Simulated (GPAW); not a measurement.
## A GW run on Mg3CdS4 (ordered alloy, started on the rocksalt lattice) (Pm-3m) in GPAW, with inputs changed

What do changed inputs do to GW on Mg3CdS4 (ordered alloy, started on the rocksalt lattice) (Pm-3m)?

Program: GPAW 26.7.0. Level of theory: PBE and many-body steps on it, plane waves. Results are calculated unless marked as measured.

The structure was built from a prototype and need not be the compound's stable phase.

## Step 1: The structure

Symmetry: Pm-3m, No. 221, cubic system. The conventional cell has a = 5.306 Å, b = 5.306 Å, c = 5.306 Å, α = 90.00°, β = 90.00°, γ = 90.00°. Nearest to Mg lie 6 S at 2.65 Å. Nearest to S lie 4 Mg at 2.65 Å and 2 Cd at 2.65 Å. Cd has 6 S at 2.65 Å nearest. Nearest to S lie 6 Mg at 2.65 Å. Farther neighbours and most contacts between anions are not listed.

Structure file:

```xyz
8
Lattice="5.3061 0.0000 0.0000 0.0000 5.3061 0.0000 0.0000 0.0000 5.3061" Properties=species:S:1:pos:R:3 pbc="T T T"
Mg    2.6530    0.0000    0.0000
S     0.0000    2.6530    2.6530
Mg    0.0000    2.6530    0.0000
S     2.6530    0.0000    2.6530
Mg    0.0000    0.0000    2.6530
S     2.6530    2.6530    0.0000
Cd    2.6530    2.6530    2.6530
S     0.0000    0.0000    0.0000
```

The structure was relaxed with PBE. The structure type comes from a generator and need not be one that this composition takes. The runs that relaxed it are not among those shown.

## Step 2: Base

This step: GPAW 26.7.0; G0W0 on PBE, plane waves, PAW.

G0W0 replaces the xc potential by the self-energy, built once from these orbitals. Only a window of levels is corrected, while the sums run over the empty bands that the input names.

File run.py:

```python
import json
import numpy as np
from gpaw.mpi import world
from gpaw.response.g0w0 import G0W0

gw = G0W0('full.gpw',
    filename='gw',
    kpts=[0, 3],
    bands=(31, 35),
    ecut=39,
    nbands=82,
    integrate_gamma='WS',
    ppa=True)
gw.calculate()
res = {mode: {k: v for k, v in r.items() if k != 'sigma_eskwn'}
       for mode, r in gw.all_results.items()}

if world.rank == 0:
    with open('result.json', 'w') as f:
        json.dump(res, f, default=lambda x: x.tolist())
```

Started as:

```sh
$ mpirun -n 4 gpaw python run.py
```

Numbers of over 12 decimals in the logs are rounded to 6 here.

The program printed:

```text
Using integrator: PointIntegrator
FrequencyGridDescriptor(from 0.000+0.000j to 0.000+27.211j eV, 2 points)
Nonperiodic BCs:  [False False False]
Using integrator: PointIntegrator
FrequencyGridDescriptor(from 0.000+0.000j to 0.000+27.211j eV, 2 points)
Nonperiodic BCs:  [False False False]
  ___  _ _ _
 |   || | | |
 | | || | | |
 |__ ||_____|
 |___|

BZ k-points: Symmetries present (total): 48

  [... matrices ...]
8 k-points: 2 x 2 x 2 Monkhorst-Pack grid + [1/4,1/4,1/4]
4 k-points in the irreducible part of the Brillouin zone
       k-points in crystal coordinates                weights
   0:     0.00000000    0.00000000    0.00000000          1/8
   1:     0.50000000    0.00000000    0.00000000          3/8
   2:     0.50000000    0.50000000    0.00000000          3/8
   3:     0.50000000    0.50000000    0.50000000          1/8

Distributing spins, k-points and bands (1 x 2 x 4) over 4 processes
Number of blocks: 1

Quasi particle states:
k-points (IBZ indices): [0, 3]
Band range: (31, 35)
  [... matrices ...]
Computational parameters:
Plane wave cut-off: 39 eV
Number of bands: 82
Coulomb cutoff: None
Broadening: 0.1 eV

fxc modes: GW
Kernel: RPA
Using Godby-Needs plasmon-pole approximation:
  Fitting energy: i*E0, E0 = 1.000 Hartree
Summing all q:

Calculating screened Coulomb potential
No Coulomb truncation
FrequencyGridDescriptor(from 0.000+0.000j to 0.000+27.211j eV, 2 points)
Removing empty qpoint cache files...

Calculating chi0 body with:
    Ground state adapter containing:
    Number of spins: 1
    Number of kpoints: 8
    Number of irreducible kpoints: 4
    Number of completely occupied states: 33
    Number of partially occupied states: 33
    Occupied states memory: 9.911179 M / cpu

    Linear response parametrization:
    q_c: [0.0, 0.0, 0.0]
    Number of frequency points: 2
    Planewave cutoff: 39.0
    Number of bands: 82
    Number of planewaves: 81
    Broadening (eta): 1e-06
    comm.size: 4
    kncomm.size: 4
    blockcomm.size: 1

    Memory estimate of potentially large arrays:
        chi0_wGG: 0.200226 M / cpu
Integrating chi0 body.

Symmetries of q_c:
    Direct symmetries (Uq -> q): 48
    Indirect symmetries (TUq -> q): 0
In total 48 allowed symmetries.

  [... matrices ...]
4 groups of equivalent kpoints. 50.0% reduction.

Integral kind: response function
Integrating chi0 head and wings.

Symmetries of q_c:
    Direct symmetries (Uq -> q): 48
    Indirect symmetries (TUq -> q): 0
In total 48 allowed symmetries.

  [... matrices ...]
4 groups of equivalent kpoints. 50.0% reduction.

Integral kind: response function wings

Calculating chi0 body with:
    Ground state adapter containing:
    Number of spins: 1
    Number of kpoints: 8
    Number of irreducible kpoints: 4
    Number of completely occupied states: 33
    Number of partially occupied states: 33
    Occupied states memory: 9.911179 M / cpu

    Linear response parametrization:
[... the further q-points ...]

Results:
f:      Occupation numbers
eps:     KS-eigenvalues [eV]
vxc:     KS vxc [eV]
exx:     Exact exchange [eV]
sigma:   Self-energies [eV]
dsigma:  Self-energy derivatives
Z:       Renormalization factors
qp:      QP-energies [eV]

k-point 0 (0): (0.000, 0.000, 0.000)                GW
band       f     eps     vxc     exx   sigma  dsigma       Z      qp
                                                                   GW
  31   1.000   4.539 -15.366 -18.290   2.965  -0.269   0.788   4.571
  32   1.000   4.539 -15.366 -18.290   2.964  -0.269   0.788   4.571
  33   0.000   5.767 -13.742  -9.761  -2.409  -0.223   0.818   7.053
  34   0.000   7.272 -10.740  -6.591  -2.969  -0.220   0.819   8.239

k-point 1 (3): (0.500, 0.500, 0.500)                GW
band       f     eps     vxc     exx   sigma  dsigma       Z      qp
                                                                   GW
  31   1.000   5.278 -18.455 -21.262   2.890  -0.263   0.792   5.344
  32   1.000   5.278 -18.455 -21.262   2.891  -0.263   0.792   5.344
  33   0.000   8.941 -10.648  -6.244  -3.238  -0.220   0.820   9.898
  34   0.000   8.941 -10.648  -6.244  -3.238  -0.220   0.820   9.898
```

The job ended after 11 s (4 MPI ranks of Arm Neoverse V1, shared host; peak memory 1.4 GiB).

Numbers from this step:

```
G0W0 gap on the points computed              : 1.709 eV
least direct G0W0 gap on the computed points : 2.482 eV
Z at the valence top                         : 0.7916
Z at the conduction bottom                   : 0.8177
starting gap on the mesh                     : 0.4888 eV
k of the valence top                         : 0.5, 0.5, 0.5
k of the conduction bottom                   : 0, 0, 0
```

The gap on the mesh goes from 0.49 eV to 1.71 eV, a correction of +1.22 eV.

## Step 3: Low response cutoff

run.py, as its differences from that of step 2:

```diff
@@ -9,4 +9,4 @@
     bands=(31, 35),
-    ecut=39,
-    nbands=82,
+    ecut=20,
+    nbands=127,
     integrate_gamma='WS',
```

Started as:

```sh
$ mpirun -n 4 gpaw python run.py
```

The program printed:

```text
Using integrator: PointIntegrator
FrequencyGridDescriptor(from 0.000+0.000j to 0.000+27.211j eV, 2 points)
Nonperiodic BCs:  [False False False]
Using integrator: PointIntegrator
FrequencyGridDescriptor(from 0.000+0.000j to 0.000+27.211j eV, 2 points)
Nonperiodic BCs:  [False False False]
  ___  _ _ _
 |   || | | |
 | | || | | |
 |__ ||_____|
 |___|

BZ k-points: Symmetries present (total): 48

  [... matrices ...]
8 k-points: 2 x 2 x 2 Monkhorst-Pack grid + [1/4,1/4,1/4]
4 k-points in the irreducible part of the Brillouin zone
       k-points in crystal coordinates                weights
   0:     0.00000000    0.00000000    0.00000000          1/8
   1:     0.50000000    0.00000000    0.00000000          3/8
   2:     0.50000000    0.50000000    0.00000000          3/8
   3:     0.50000000    0.50000000    0.50000000          1/8

Distributing spins, k-points and bands (1 x 2 x 4) over 4 processes
Number of blocks: 1

Quasi particle states:
k-points (IBZ indices): [0, 3]
Band range: (31, 35)
  [... matrices ...]
Computational parameters:
Plane wave cut-off: 20 eV
Number of bands: 127
Coulomb cutoff: None
Broadening: 0.1 eV

fxc modes: GW
Kernel: RPA
Using Godby-Needs plasmon-pole approximation:
  Fitting energy: i*E0, E0 = 1.000 Hartree
Summing all q:

Calculating screened Coulomb potential
No Coulomb truncation
FrequencyGridDescriptor(from 0.000+0.000j to 0.000+27.211j eV, 2 points)
Removing empty qpoint cache files...

Calculating chi0 body with:
    Ground state adapter containing:
    Number of spins: 1
    Number of kpoints: 8
    Number of irreducible kpoints: 4
    Number of completely occupied states: 33
    Number of partially occupied states: 33
    Occupied states memory: 9.911179 M / cpu

    Linear response parametrization:
    q_c: [0.0, 0.0, 0.0]
    Number of frequency points: 2
    Planewave cutoff: 20.0
    Number of bands: 127
    Number of planewaves: 27
    Broadening (eta): 1e-06
    comm.size: 4
    kncomm.size: 4
    blockcomm.size: 1

    Memory estimate of potentially large arrays:
        chi0_wGG: 0.022247 M / cpu
Integrating chi0 body.

Symmetries of q_c:
    Direct symmetries (Uq -> q): 48
    Indirect symmetries (TUq -> q): 0
In total 48 allowed symmetries.

  [... matrices ...]
4 groups of equivalent kpoints. 50.0% reduction.

Integral kind: response function
Integrating chi0 head and wings.

Symmetries of q_c:
    Direct symmetries (Uq -> q): 48
    Indirect symmetries (TUq -> q): 0
In total 48 allowed symmetries.

  [... matrices ...]
4 groups of equivalent kpoints. 50.0% reduction.

Integral kind: response function wings

Calculating chi0 body with:
    Ground state adapter containing:
    Number of spins: 1
    Number of kpoints: 8
    Number of irreducible kpoints: 4
    Number of completely occupied states: 33
    Number of partially occupied states: 33
    Occupied states memory: 9.911179 M / cpu

    Linear response parametrization:
[... the further q-points ...]

Results:
f:      Occupation numbers
eps:     KS-eigenvalues [eV]
vxc:     KS vxc [eV]
exx:     Exact exchange [eV]
sigma:   Self-energies [eV]
dsigma:  Self-energy derivatives
Z:       Renormalization factors
qp:      QP-energies [eV]

k-point 0 (0): (0.000, 0.000, 0.000)                GW
band       f     eps     vxc     exx   sigma  dsigma       Z      qp
                                                                   GW
  31   1.000   4.539 -15.366 -18.290   2.821  -0.248   0.801   4.456
  32   1.000   4.539 -15.366 -18.290   2.821  -0.248   0.801   4.456
  33   0.000   5.767 -13.742  -9.761  -2.793  -0.220   0.820   6.741
[...]
k-point 1 (3): (0.500, 0.500, 0.500)                GW
band       f     eps     vxc     exx   sigma  dsigma       Z      qp
                                                                   GW
[...]
33   0.000   8.941 -10.648  -6.244  -3.690  -0.220   0.820   9.526
  34   0.000   8.941 -10.648  -6.244  -3.690  -0.220   0.820   9.527
```

The job ended after 15 s (4 MPI ranks; peak memory 1.6 GiB; 61 s of CPU time).

Numbers from this step:

```yaml
g0w0_gap_on_the_points_computed: 1.560 eV
least_direct_g0w0_gap_on_the_computed_points: 2.284 eV
z_at_the_valence_top: 0.8054
z_at_the_conduction_bottom: 0.8198
starting_gap_on_the_mesh: 0.4888 eV
k_of_the_valence_top: 0.5, 0.5, 0.5
k_of_the_conduction_bottom: 0, 0, 0
```

## Step 4: Bands and relbands together

run.py, as its differences from that of step 3:

```diff
@@ -9,6 +9,7 @@
     bands=(31, 35),
-    ecut=20,
+    ecut=52,
     nbands=127,
     integrate_gamma='WS',
-    ppa=True)
+    ppa=True,
+    relbands=(-1, 1))
 gw.calculate()
```

Started as:

```sh
$ mpirun -n 4 gpaw python run.py
```

The program printed:

```text
Using integrator: PointIntegrator
FrequencyGridDescriptor(from 0.000+0.000j to 0.000+27.211j eV, 2 points)
Nonperiodic BCs:  [False False False]
Using integrator: PointIntegrator
FrequencyGridDescriptor(from 0.000+0.000j to 0.000+27.211j eV, 2 points)
Nonperiodic BCs:  [False False False]

--- the script ended with ---
ValueError: Use bands or relbands!
```

It took 13 s on 4 MPI ranks; peak memory 0.6 GiB.

The run stopped with an error after 13 s.

The program's words: ValueError: Use bands or relbands!

The fault put into this input: bands and relbands together.

## Step 5: The runs together

Times are wall times on 4 MPI ranks of Arm Neoverse V1, shared host, good to a factor of about two.

```tsv
run	mesh	bands	screening cutoff (eV)	DFT gap (eV)	gap on the mesh (eV)	direct (eV)	time
base	2×2×2	82	39	0.489	1.709	2.482	11 s
low response cutoff	2×2×2	127	20	0.489	1.560	2.284	15 s
```

## Step 6: What came out

```yaml
base: 1.709 eV
low_response_cutoff: 1.560 eV
known_limits: not at the basis limit; no spin-orbit coupling; coarse k mesh
```

**Reading.** Low response cutoff: −0.148 eV against base (keys changed: ecut_chi and nbands; the shift is their joint effect). Bands and cutoff are finite, so the gap is not at the basis limit. The miss can reach some tenths of an eV and take either sign; the mesh is an error of its own. These stock PAW sets were not made for GW. In the G0W0 runs levels were corrected at 2 k points alone, so a gap called «on the mesh» is the least over those, and an edge elsewhere would be missed. The 2×2×2 mesh is coarse for this cell, which bears on the long-range parts of exchange and screening. The many-body steps are scalar-relativistic: spin-orbit coupling is not in them.

[Paths, hosts, dates, memory and timing lines, banners, echoed tables and standing remarks are left out of the program output.]

[Logs are printed without paths, hosts, clocks, repeated set-up lines and the standing remarks that a program may print on its own settings, such as how far it seeks lower states.]

[Runs of the session that timed out or met a known fault of the program may be left out.]

[Hosts, paths, dates, database ids (printed as entryN), source tags and the programs' standing remarks are cut or masked in the printed files.]
